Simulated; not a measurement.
# S on Mo(100): change of the work function

How does S on the top site change the work function of Mo(100) as the layer fills?

Program: an electronic-structure code. Level of theory: plane-wave DFT, PBE-D3(BJ), built-in PAW, in the first sound run; inputs show where later runs differ. Results are calculated unless marked as measured.

Report form: the programs' logs are mostly left out.

## (1) Set-up

The cell holds 5 atoms: 5 Mo. Cell: a = 3.150 Å, b = 3.150 Å, c = 24.300 Å, α = 90.0°, β = 90.0°, γ = 90.0°. Vacuum lies along c.

## (2) The clean slab

The bare slab comes first, as the zero from which every change is counted. The two lowest layers are held at bulk places and the upper ones relax. The dipole correction removes the false field that a one-sided slab makes across the periodic vacuum, so each face gets a flat vacuum level of its own.

input.yaml reads:

```yaml
crystal:
  lattice:
    - [3.15, 0.0, 0.0]
    - [0.0, 3.15, 0.0]
    - [0.0, 0.0, 24.3]
  atoms:
    - { symbol: Mo, position: [0.0, 0.0, 0.3703703704] }
    - { symbol: Mo, position: [0.5, 0.5, 0.4351851852] }
    - { symbol: Mo, position: [0.0, 0.0, 0.5] }
    - { symbol: Mo, position: [0.5, 0.5, 0.5648148148] }
    - { symbol: Mo, position: [0.0, 0.0, 0.6296296296] }
kpoints:
  mp_grid: { grid: [10, 10, 1] }
hamiltonian:
  xc: pbe
  dispersion: d3bj
scf:
  occupations: { method: fermi_dirac, width: 0.1 }
  convergence: { dr2_threshold: 1.0e-08 }
efield:
  axis: 3
  dipole_correction: true
  ramp_position: 0.97
  ramp_width: 0.06
relax:
  f_tol: 0.02
  max_steps: 60
  constraints: [{ sites: [0, 1] }]
output:
  write_potential: true
  write_density: true
  volumetric_format: npy
```

Command:

```bash
dft run input.yaml --threads 4 --pin off --max-ram 12288MiB --backend cpu --events-out ev --progress --plain --runs-dir out
```

Elapsed: 30 s, on 4 threads of Arm Neoverse V1, shared host; peak memory 0.62 GiB.

Relaxation path:

| step | energy less that of the first step (eV) | largest force component (eV/Å) |
| --- | --- | --- |
| 1 | 0.0000 | 1.4364 |
| 2 | -0.1199 | 0.6901 |
| 3 | -0.1478 | 0.3663 |
| 4 | -0.1597 | 0.0615 |
| 5 | -0.1599 | 0.0063 |

Forces are held to the 8 operations that the run works with; a distortion that breaks them can't arise in this run.

The atoms that moved most (Å):

| atom | dx | dy | dz | length |
| --- | --- | --- | --- | --- |
| Mo5 | 0.000 | 0.000 | -0.200 | 0.200 |
| Mo3 | 0.000 | 0.000 | -0.050 | 0.050 |

The relaxed structure:

```xyz
5
Lattice="3.1500 0.0000 0.0000 0.0000 3.1500 0.0000 0.0000 0.0000 24.3000" Properties=species:S:1:pos:R:3
Mo    0.0000    0.0000    9.0000
Mo    1.5750    1.5750   10.5750
Mo    0.0000    0.0000   12.0997
Mo    1.5750    1.5750   13.7254
Mo    0.0000    0.0000   15.0996
```

Numbers from this step:

```yaml
energy_at_zero_smearing: -24778.3825 eV
work_function_upper_face: 3.900 eV
work_function_lower_face: 3.993 eV
dipole_along_the_normal: 0.005074 e·Å
step_between_the_vacuum_levels: -0.09254 eV
```

Running mean over 1.575 Å of the planar mean; the ramp of the sawtooth is left out. Electron's electrostatic potential energy less the Fermi level against z:

| z (Å) | electron's electrostatic potential energy less the Fermi level (eV) |
| --- | --- |
| 3.0 | 3.99 |
| 3.5 | 3.99 |
| 4.0 | 3.99 |
| 4.5 | 3.99 |
| 5.0 | 3.98 |
| 5.5 | 3.96 |
| 6.0 | 3.91 |
| 6.5 | 3.74 |
| 7.0 | 3.25 |
| 7.5 | 1.69 |
| 8.0 | -2.54 |
| 8.5 | -8.21 |
| 9.0 | -11.5 |
| 9.5 | -12.3 |
| 10.0 | -12.5 |
| 10.5 | -12.8 |
| 11.0 | -13.3 |
| 11.5 | -13.4 |
| 12.0 | -13.0 |
| 12.5 | -12.5 |
| 13.0 | -12.3 |
| 13.5 | -12.9 |
| 14.0 | -14.2 |
| 14.5 | -14.6 |
| 15.0 | -13.0 |
| 15.5 | -9.32 |
| 16.0 | -3.65 |
| 16.5 | 1.11 |
| 17.0 | 3.03 |
| 17.5 | 3.60 |
| 18.0 | 3.80 |
| 18.5 | 3.87 |
| 19.0 | 3.89 |
| 19.5 | 3.90 |
| 20.0 | 3.90 |
| 20.5 | 3.90 |
| 21.0 | 3.90 |

The relaxation took 5 steps and lowered the energy by 0.16 eV; the largest force on the free atoms ends at 0.0063 eV/Å.

The work function of the upper face is 3.90 eV.

## (3) Adsorbate added, k-mesh 5×5×1, coverage 0.25 ML

System of this step: Mo20S (S/Mo(100)). The cell holds 21 atoms: 20 Mo and 1 S. Its edges and angles: a = 6.300 Å, b = 6.300 Å, c = 26.819 Å, α = 90.0°, β = 90.0°, γ = 90.0°. Vacuum lies along c.

The clean slab as it ended is repeated in the plane and the adsorbate is set on one face; the cell's size fixes the coverage, and the k-mesh shrinks with it to keep the sampling density about even. Adsorbate and upper layers relax, since the dipole depends on the height.

input.yaml reads:

```yaml
crystal:
  lattice:
    - [6.3, 0.0, 0.0]
    - [0.0, 6.3, 0.0]
    - [0.0, 0.0, 26.8190823516]
  atoms:
    - { symbol: Mo, position: [0.0, 0.0, 0.3355819518] }
    - { symbol: Mo, position: [0.25, 0.25, 0.3943087933] }
    - { symbol: Mo, position: [0.0, 0.0, 0.4511595432] }
    - { symbol: Mo, position: [0.25, 0.25, 0.5117787897] }
    - { symbol: Mo, position: [0.0, 0.0, 0.5630163685] }
    - { symbol: Mo, position: [0.0, 0.5, 0.3355819518] }
    - { symbol: Mo, position: [0.25, 0.75, 0.3943087933] }
    - { symbol: Mo, position: [0.0, 0.5, 0.4511595432] }
    - { symbol: Mo, position: [0.25, 0.75, 0.5117787897] }
    - { symbol: Mo, position: [0.0, 0.5, 0.5630163685] }
    - { symbol: Mo, position: [0.5, 0.0, 0.3355819518] }
    - { symbol: Mo, position: [0.75, 0.25, 0.3943087933] }
    - { symbol: Mo, position: [0.5, 0.0, 0.4511595432] }
    - { symbol: Mo, position: [0.75, 0.25, 0.5117787897] }
    - { symbol: Mo, position: [0.5, 0.0, 0.5630163685] }
    - { symbol: Mo, position: [0.5, 0.5, 0.3355819518] }
    - { symbol: Mo, position: [0.75, 0.75, 0.3943087933] }
    - { symbol: Mo, position: [0.5, 0.5, 0.4511595432] }
    - { symbol: Mo, position: [0.75, 0.75, 0.5117787897] }
    - { symbol: Mo, position: [0.5, 0.5, 0.5630163685] }
    - { symbol: S, position: [0.0, 0.0, 0.6644180482] }
kpoints:
  mp_grid: { grid: [5, 5, 1] }
hamiltonian:
  xc: pbe
  dispersion: d3bj
scf:
  occupations: { method: fermi_dirac, width: 0.1 }
  convergence: { dr2_threshold: 1.0e-08 }
efield:
  axis: 3
  dipole_correction: true
  ramp_position: 0.97
  ramp_width: 0.06
relax:
  f_tol: 0.02
  max_steps: 60
  constraints: [{ sites: [0, 1, 5, 6, 10, 11, 15, 16] }]
output:
  bader: true
  dos: { projected: true, e_range: [-8, 4] }
  write_potential: true
  write_density: true
  volumetric_format: npy
  elf: true
```

Elapsed: 6.9 min, on 4 threads; peak memory 3.9 GiB.

Relaxation path:

| step | energy less that of the first step (eV) | largest force component (eV/Å) |
| --- | --- | --- |
| 1 | 0.0000 | 4.1790 |
| 2 | -1.2534 | 2.9406 |
| 3 | -1.4495 | 3.6251 |
| 4 | -1.6035 | 1.0562 |
| 5 | -1.6324 | 0.4952 |
| 6 | -1.6500 | 0.0651 |
| 7 | -1.6501 | 0.0026 |

The run keeps the 8 symmetry operations that it works with, so distortions that break them were not tested.

The atoms that moved most (Å):

| atom | dx | dy | dz | length |
| --- | --- | --- | --- | --- |
| S21 | 0.000 | 0.000 | -0.361 | 0.361 |
| Mo5 | 0.000 | 0.000 | 0.205 | 0.205 |
| Mo18 | 0.000 | 0.000 | -0.026 | 0.026 |
| Mo3 | 0.000 | 0.000 | 0.017 | 0.017 |
| Mo4 | 0.010 | 0.010 | -0.005 | 0.015 |
| Mo9 | 0.010 | -0.010 | -0.005 | 0.015 |
| Mo14 | -0.010 | 0.010 | -0.005 | 0.015 |
| Mo19 | -0.010 | -0.010 | -0.005 | 0.015 |

Final coordinates:

```xyz
21
Lattice="6.3000 0.0000 0.0000 0.0000 6.3000 0.0000 0.0000 0.0000 26.8191" Properties=species:S:1:pos:R:3
Mo    0.0000    0.0000    9.0000
Mo    1.5750    1.5750   10.5750
Mo    0.0000    0.0000   12.1164
Mo    1.5847    1.5847   13.7202
Mo    0.0000    0.0000   15.3046
Mo    0.0000    3.1500    9.0000
Mo    1.5750    4.7250   10.5750
Mo    0.0000    3.1500   12.1060
Mo    1.5847    4.7153   13.7202
Mo    0.0000    3.1500   15.1098
Mo    3.1500    0.0000    9.0000
Mo    4.7250    1.5750   10.5750
Mo    3.1500    0.0000   12.1060
Mo    4.7153    1.5847   13.7202
Mo    3.1500    0.0000   15.1098
Mo    3.1500    3.1500    9.0000
Mo    4.7250    4.7250   10.5750
Mo    3.1500    3.1500   12.0736
Mo    4.7153    4.7153   13.7202
Mo    3.1500    3.1500   15.0998
S     0.0000    0.0000   17.4579
```

Numbers from this step:

```yaml
energy_at_zero_smearing: -100017.8501 eV
work_function_upper_face: 4.848 eV
work_function_lower_face: 4.001 eV
dipole_along_the_normal: -0.1857 e·Å
step_between_the_vacuum_levels: 0.8468 eV
```

Running mean over 1.575 Å of the planar mean; the ramp of the sawtooth is left out. Electron's electrostatic potential energy less the Fermi level against z:

| z (Å) | electron's electrostatic potential energy less the Fermi level (eV) |
| --- | --- |
| 4 | 4.00 |
| 5 | 3.99 |
| 6 | 3.92 |
| 7 | 3.27 |
| 8 | -2.52 |
| 9 | -11.5 |
| 10 | -12.5 |
| 11 | -13.3 |
| 12 | -13.0 |
| 13 | -12.4 |
| 14 | -13.7 |
| 15 | -12.8 |
| 16 | -4.39 |
| 17 | 1.75 |
| 18 | 2.94 |
| 19 | 4.60 |
| 20 | 4.84 |
| 21 | 4.85 |
| 22 | 4.85 |
| 23 | 4.85 |

The density of states has structure finer than the step of the table below, so its rows give means over 0.25 eV, whole bins alone (the curve runs from -8 to 1.68 eV). Peaks (eV: height): -3.010: 70.6, -2.860: 51.1, -2.770: 86.6, -2.650: 52.5, 0.960: 50.4, 1.110: 55.6, 1.560: 55.0.

Density of states against energy, zero at the Fermi level; means over each step:

| energy (eV) | density of states (states/eV a cell) |
| --- | --- |
| -6.75 | 0 |
| -6.50 | 0.378 |
| -6.25 | 1.40 |
| -6.00 | 1.35 |
| -5.75 | 2.43 |
| -5.50 | 1.28 |
| -5.25 | 0.894 |
| -5.00 | 6.57 |
| -4.75 | 16.7 |
| -4.50 | 21.7 |
| -4.25 | 18.8 |
| -4.00 | 18.2 |
| -3.75 | 16.3 |
| -3.50 | 34.4 |
| -3.25 | 33.3 |
| -3.00 | 32.7 |
| -2.75 | 37.1 |
| -2.50 | 26.9 |
| -2.25 | 24.4 |
| -2.00 | 22.7 |
| -1.75 | 29.8 |
| -1.50 | 22.7 |
| -1.25 | 26.1 |
| -1.00 | 20.0 |
| -0.75 | 23.9 |
| -0.50 | 16.9 |
| -0.25 | 19.8 |
| 0.00 | 26.4 |
| 0.25 | 21.2 |
| 0.50 | 22.2 |
| 0.75 | 21.2 |
| 1.00 | 28.3 |
| 1.25 | 28.9 |
| 1.50 | 37.9 |

Projected DOS per atom over height of the atomic layer and energy from the Fermi level. Layers: Mo4 Mo4 Mo4 Mo4 Mo4 S from below.

Ten even steps from '_' (0.00 states/eV) to '@' (2.57 states/eV), each cell a mean:
```
%%##****++..
**==++--==..
++::--::++::
@@::--..++..
**..::..**..
##--..::==__
++------++..
============
++==--====--
==++--====@@
==##++##**%%
++######++++
..======--::
..==**==..__
..==++==..__
____..______
____________
____________
____________
____________
____________
____________
```
Columns: height of the atomic layer (Å) from 9 to 17.5 (not evenly spaced); rows upwards: energy from the Fermi level (eV) from -7.96 to 1.65.

Valence density in the ca plane at fractional y = 0.000, with atoms of Mo and S within 0.2 Å of it. It is the smooth field of the valence electrons, not physical close to the nuclei.

Values in e/Å³, 9 rows by 16 columns, each cell a mean:
```
3.8 1.8 0.3 3.3 2.4 0.3 2.3 3.3 0.9 0.9 0.2 0.0 0.0 0.0 0.0 0.0
0.4 0.4 0.3 0.4 0.4 0.3 0.4 0.4 0.2 0.3 0.1 0.0 0.0 0.0 0.0 0.0
0.3 0.3 0.3 0.3 0.3 0.3 0.3 0.2 0.1 0.0 0.0 0.0 0.0 0.0 0.0 0.0
2.8 1.3 0.3 2.4 1.7 0.3 2.4 1.8 0.0 0.0 0.0 0.0 0.0 0.0 0.0 0.0
5.3 2.6 0.3 4.6 3.3 0.4 4.5 3.5 0.1 0.0 0.0 0.0 0.0 0.0 0.0 0.0
1.6 0.8 0.3 1.4 1.0 0.3 1.4 1.0 0.0 0.0 0.0 0.0 0.0 0.0 0.0 0.0
0.2 0.3 0.3 0.3 0.3 0.3 0.3 0.2 0.1 0.1 0.0 0.0 0.0 0.0 0.0 0.0
0.9 0.5 0.3 0.8 0.6 0.3 0.6 0.8 0.4 0.5 0.1 0.0 0.0 0.0 0.0 0.0
4.9 2.3 0.3 4.2 3.1 0.3 3.1 4.2 1.0 0.8 0.3 0.0 0.0 0.0 0.0 0.0
```
Columns run along c (16.0 Å, from fractional 0.31 to 0.91 of the cell), rows up along a (6.3 Å). Atoms in or near the plane, at fractional coordinates: Mo at (0.34, 0.00), Mo at (0.45, 0.00), Mo at (0.57, 0.00), Mo at (0.34, 0.50), Mo at (0.45, 0.50), Mo at (0.56, 0.50), S at (0.65, 0.00).

ELF in the ca plane at fractional y = 0.000, with atoms of Mo and S within 0.2 Å of it. It is the smooth field of the valence electrons, not physical close to the nuclei.

Ten even steps from '0' (0.00) to '9' (0.92), each cell a mean:
```
76673232476762331576755852699853100000000000
56653443356642442357634888999742000000000000
22223444322223444333213788887531000000000000
33344434433344445543222466665310000000000000
33334444433344444432221223332100000000000000
23323444322223443222211000100000000000000000
57653443356642443466520000000000000000000000
76673232476762333766740000000000000000000000
75574231474662333755740000000000000000000000
77763342377752443677730000000000000000000000
34433443234323443344310000000000000000000000
22234444432234444322211112221000000000000000
33344434543344444543222345543210000000000000
22234444422234444432213678876421000000000000
34433443234433443245424889998642000000000000
77763342377752332477744875899852100000000000
75574232474662232674665840599863100000000000
```
Columns run along c (16.0 Å, from fractional 0.31 to 0.91 of the cell), rows up along a (6.3 Å). Atoms in or near the plane, at fractional coordinates: Mo at (0.34, 0.00), Mo at (0.45, 0.00), Mo at (0.57, 0.00), Mo at (0.34, 0.50), Mo at (0.45, 0.50), Mo at (0.56, 0.50), S at (0.65, 0.00).

Electrostatic potential energy in the ca plane at fractional y = 0.000, with atoms of Mo and S within 0.2 Å of it. With pseudopotentials it is smooth inside the atoms' cores, unlike the true potential.

Values in eV, 9 rows by 16 columns, each cell a mean:
```
-51 -24   1 -45 -33   3 -33 -45 -13 -26   4   8   8   8   8   8
 -4   1   4  -3  -1   4  -1  -3   4   2   7   8   8   8   8   8
  1   3   4   1   2   4   1   2   7   8   8   8   8   8   8   8
-40 -18   2 -35 -25   2 -34 -26   4   7   8   8   8   8   8   8
-64 -35   0 -59 -44   0 -57 -47   2   7   8   8   8   8   8   8
-24  -9   3 -21 -14   3 -20 -15   5   7   8   8   8   8   8   8
  3   4   4   3   4   4   3   3   7   7   8   8   8   8   8   8
-14  -4   4 -12  -7   4  -7 -12   1  -5   7   8   8   8   8   8
-61 -32   0 -54 -42   2 -41 -54 -18 -29   3   8   8   8   8   8
```
Columns run along c (16.0 Å, from fractional 0.31 to 0.91 of the cell; values clipped at the 3rd and 97th percentile), rows up along a (6.3 Å). Atoms in or near the plane, at fractional coordinates: Mo at (0.34, 0.00), Mo at (0.45, 0.00), Mo at (0.57, 0.00), Mo at (0.34, 0.50), Mo at (0.45, 0.50), Mo at (0.56, 0.50), S at (0.65, 0.00).

The relaxation took 7 steps and lowered the energy by 1.7 eV; the largest force on the free atoms ends at 0.0026 eV/Å.

By hand: a sheet of dipoles makes a step −p/(ε₀A) in the electron's potential. With e/ε₀ = 180.95 V·Å, p = -0.1857 e·Å and A = 39.69 Å², that is −180.95 × (-0.1857) / 39.69 = +0.847 eV, and the two vacuum levels of the run differ by +0.847 eV.

The covered face has 4.85 eV, +0.95 eV against the clean one; the bare back face has moved by +0.01 eV, a measure of how thin the slab is.

## (4) Adsorbate added, k-mesh 5×5×1, coverage 0.5 ML

System of this step: Mo10S (S/Mo(100)). The cell holds 22 atoms: 20 Mo and 2 S. Cell: a = 6.300 Å, b = 6.300 Å, c = 26.819 Å, α = 90.0°, β = 90.0°, γ = 90.0°. Vacuum lies along c.

Another coverage, to see how the dipoles act on each other as their distance changes.

input.yaml: that of step 3 with these lines changed.

```diff
@@ -27,2 +27,3 @@
     - { symbol: S, position: [0.0, 0.0, 0.6644180482] }
+    - { symbol: S, position: [0.5, 0.5, 0.6644180482] }
 kpoints:
@@ -50,2 +51 @@
   volumetric_format: npy
-  elf: true
```

It took 6.9 min on 4 threads; peak memory 4 GiB.

Relaxation path:

| step | energy less that of the first step (eV) | largest force component (eV/Å) |
| --- | --- | --- |
| 1 | 0.0000 | 4.5315 |
| 2 | -2.8472 | 3.3689 |
| 3 | -3.4379 | 3.4216 |
| 4 | -3.7063 | 1.1385 |
| 5 | -3.7659 | 0.3041 |
| 6 | -3.7717 | 0.0290 |
| 7 | -3.7717 | 0.0021 |

Forces are held to the 16 operations that the run works with; a distortion that breaks them can't arise in this run.

The atoms that moved most (Å):

| atom | dx | dy | dz | length |
| --- | --- | --- | --- | --- |
| S21 | 0.000 | 0.000 | -0.407 | 0.407 |
| S22 | 0.000 | 0.000 | -0.407 | 0.407 |
| Mo5 | 0.000 | 0.000 | 0.178 | 0.178 |
| Mo20 | 0.000 | 0.000 | 0.178 | 0.178 |
| Mo13 | 0.000 | 0.000 | 0.017 | 0.017 |
| Mo8 | 0.000 | 0.000 | 0.017 | 0.017 |
| Mo15 | 0.000 | 0.000 | 0.013 | 0.013 |
| Mo10 | 0.000 | 0.000 | 0.013 | 0.013 |

Final coordinates:

```xyz
22
Lattice="6.3000 0.0000 0.0000 0.0000 6.3000 0.0000 0.0000 0.0000 26.8191" Properties=species:S:1:pos:R:3
Mo    0.0000    0.0000    9.0000
Mo    1.5750    1.5750   10.5750
Mo    0.0000    0.0000   12.0908
Mo    1.5750    1.5750   13.7155
Mo    0.0000    0.0000   15.2773
Mo    0.0000    3.1500    9.0000
Mo    1.5750    4.7250   10.5750
Mo    0.0000    3.1500   12.1166
Mo    1.5750    4.7250   13.7155
Mo    0.0000    3.1500   15.1122
Mo    3.1500    0.0000    9.0000
Mo    4.7250    1.5750   10.5750
Mo    3.1500    0.0000   12.1166
Mo    4.7250    1.5750   13.7155
Mo    3.1500    0.0000   15.1122
Mo    3.1500    3.1500    9.0000
Mo    4.7250    4.7250   10.5750
Mo    3.1500    3.1500   12.0908
Mo    4.7250    4.7250   13.7155
Mo    3.1500    3.1500   15.2773
S     0.0000    0.0000   17.4125
S     3.1500    3.1500   17.4125
```

This step gave:

```
energy at zero smearing        : -100922.2596 eV
work function, upper face      : 5.605 eV
work function, lower face      : 4.000 eV
dipole along the normal        : -0.3521 e·Å
step between the vacuum levels : 1.605 eV
```

The density of states has structure finer than the step of the table below, so its rows give means over 0.25 eV, whole bins alone (the curve runs from -8 to 1.8 eV). Peaks (eV: height): -3.580: 51.7, -3.370: 66.4, -2.710: 94.6, -2.620: 56.3, -2.470: 54.5, 1.380: 53.8, 1.650: 61.7.

The density of states by energy, zero at the Fermi level; means over each step:

| energy (eV) | density of states (states/eV a cell) |
| --- | --- |
| -6.75 | 0 |
| -6.50 | 0.213 |
| -6.25 | 1.38 |
| -6.00 | 1.32 |
| -5.75 | 2.32 |
| -5.50 | 1.48 |
| -5.25 | 0.893 |
| -5.00 | 4.74 |
| -4.75 | 15.2 |
| -4.50 | 22.7 |
| -4.25 | 18.4 |
| -4.00 | 16.9 |
| -3.75 | 19.2 |
| -3.50 | 39.2 |
| -3.25 | 33.8 |
| -3.00 | 28.8 |
| -2.75 | 47.0 |
| -2.50 | 29.0 |
| -2.25 | 22.6 |
| -2.00 | 27.9 |
| -1.75 | 28.8 |
| -1.50 | 28.5 |
| -1.25 | 25.6 |
| -1.00 | 20.9 |
| -0.75 | 22.0 |
| -0.50 | 22.8 |
| -0.25 | 16.4 |
| 0.00 | 25.1 |
| 0.25 | 18.4 |
| 0.50 | 16.6 |
| 0.75 | 24.6 |
| 1.00 | 31.4 |
| 1.25 | 27.4 |
| 1.50 | 37.2 |

Projected DOS per atom over height of the atomic layer and energy from the Fermi level. Layers: Mo4 Mo4 Mo4 Mo4 Mo4 S2 from below.

Ten even steps from '0' (0.00 states/eV) to '9' (2.09 states/eV), each cell a mean:
```
877662
966441
635262
924150
922251
932361
633462
656756
654658
555458
597889
698886
255542
158520
157520
001000
000000
000000
000000
000000
000000
000000
```
Columns: height of the atomic layer (Å) from 9 to 17.4 (not evenly spaced); rows upwards: energy from the Fermi level (eV) from -7.96 to 1.75.

The relaxation took 7 steps and lowered the energy by 3.8 eV; the largest force on the free atoms ends at 0.0021 eV/Å.

The covered face has 5.61 eV, +1.70 eV against the clean one; the bare back face has moved by +0.01 eV, a measure of how thin the slab is.

## (5) The covered slab, k-mesh 10×10×1, coverage 1 ML

System of this step: Mo5S (S/Mo(100)). The cell holds 6 atoms: 5 Mo and 1 S. Cell: a = 3.150 Å, b = 3.150 Å, c = 26.819 Å, α = 90.0°, β = 90.0°, γ = 90.0°. Vacuum lies along c.

input.yaml, the sections that differ from step 4:

```yaml
crystal:
  lattice:
    - [3.15, 0.0, 0.0]
    - [0.0, 3.15, 0.0]
    - [0.0, 0.0, 26.8190823516]
  atoms:
    - { symbol: Mo, position: [0.0, 0.0, 0.3355819518] }
    - { symbol: Mo, position: [0.5, 0.5, 0.3943087933] }
    - { symbol: Mo, position: [0.0, 0.0, 0.4511595432] }
    - { symbol: Mo, position: [0.5, 0.5, 0.5117787897] }
    - { symbol: Mo, position: [0.0, 0.0, 0.5630163685] }
    - { symbol: S, position: [0.0, 0.0, 0.6644180482] }
kpoints:
  mp_grid: { grid: [10, 10, 1] }
relax:
  f_tol: 0.02
  max_steps: 60
  constraints: [{ sites: [0, 1] }]
output:
  bader: true
  write_potential: true
  write_density: true
  volumetric_format: npy
# hamiltonian, scf, efield: as in step 4
```

The job ended after 54 s (4 threads; peak memory 0.65 GiB; 3.5 min of CPU time).

The steps of the relaxation:

| step | energy less that of the first step (eV) | largest force component (eV/Å) |
| --- | --- | --- |
| 1 | 0.0000 | 3.0799 |
| 2 | -0.8914 | 2.0858 |
| 3 | -1.0137 | 2.9036 |
| 4 | -1.1353 | 0.7376 |
| 5 | -1.1581 | 0.0390 |
| 6 | -1.1582 | 0.0029 |

Forces are held to the 8 operations that the run works with; a distortion that breaks them can't arise in this run.

The atoms that moved most (Å):

| atom | dx | dy | dz | length |
| --- | --- | --- | --- | --- |
| S6 | 0.000 | 0.000 | -0.402 | 0.402 |
| Mo5 | 0.000 | 0.000 | 0.177 | 0.177 |
| Mo4 | 0.000 | 0.000 | -0.021 | 0.021 |
| Mo3 | 0.000 | 0.000 | 0.009 | 0.009 |

The relaxation took 6 steps and lowered the energy by 1.2 eV; the largest force on the free atoms ends at 0.0029 eV/Å.

The covered face has 5.46 eV, +1.56 eV against the clean one; the bare back face has moved by -0.02 eV, a measure of how thin the slab is.

## (6) Work function against coverage

This step: plane-wave DFT, PBE-D3(BJ), built-in PAW; work function against coverage.

The runs are now put side by side.

Numbers from this step:

* work function of the clean face: 3.900 eV
* largest change of the work function: 1.705 eV

Table of work function of the covered face by coverage:

| coverage (adsorbates/nm²) | work function of the covered face (eV) |
| --- | --- |
| 0.00 | 3.90 |
| 2.52 | 4.85 |
| 5.04 | 5.61 |
| 10.08 | 5.46 |

The dipole per adsorbate comes from the change of the cell's dipole. Coverage, by row:

| coverage (1/nm²) | coverage (ML) | work function (eV) | change (eV) | dipole per adsorbate, positive end outwards (debye) | mean height of the added atoms over the highest substrate atom (Å) |
| --- | --- | --- | --- | --- | --- |
| 2.52 | 0.25 | 4.848 | 0.9482 | -0.99 | 2.153 |
| 5.039 | 0.5 | 5.605 | 1.705 | -0.894 | 2.135 |
| 10.08 | 1 | 5.462 | 1.562 | -0.417 | 2.14 |

(Continued in part 2 of 2.)

[Logs are printed without paths, hosts, clocks, repeated set-up lines and the standing remarks that a program may print on its own settings, such as how far it seeks lower states.]

[Hosts, paths, dates, database ids (printed as entryN), source tags and the programs' standing remarks are cut or masked in the printed files.]

[Maps of the electrostatic potential energy from the program leave out the sawtooth potential of an applied field or a dipole correction, so their vacuum need not be flat; planar profiles and work functions include it.]

[The density of states shown here was stored with 400 of the rows of the run's finer table, so its peaks can read low, often by over a quarter, or be missed, and its means over a window can be off by a tenth or more.]
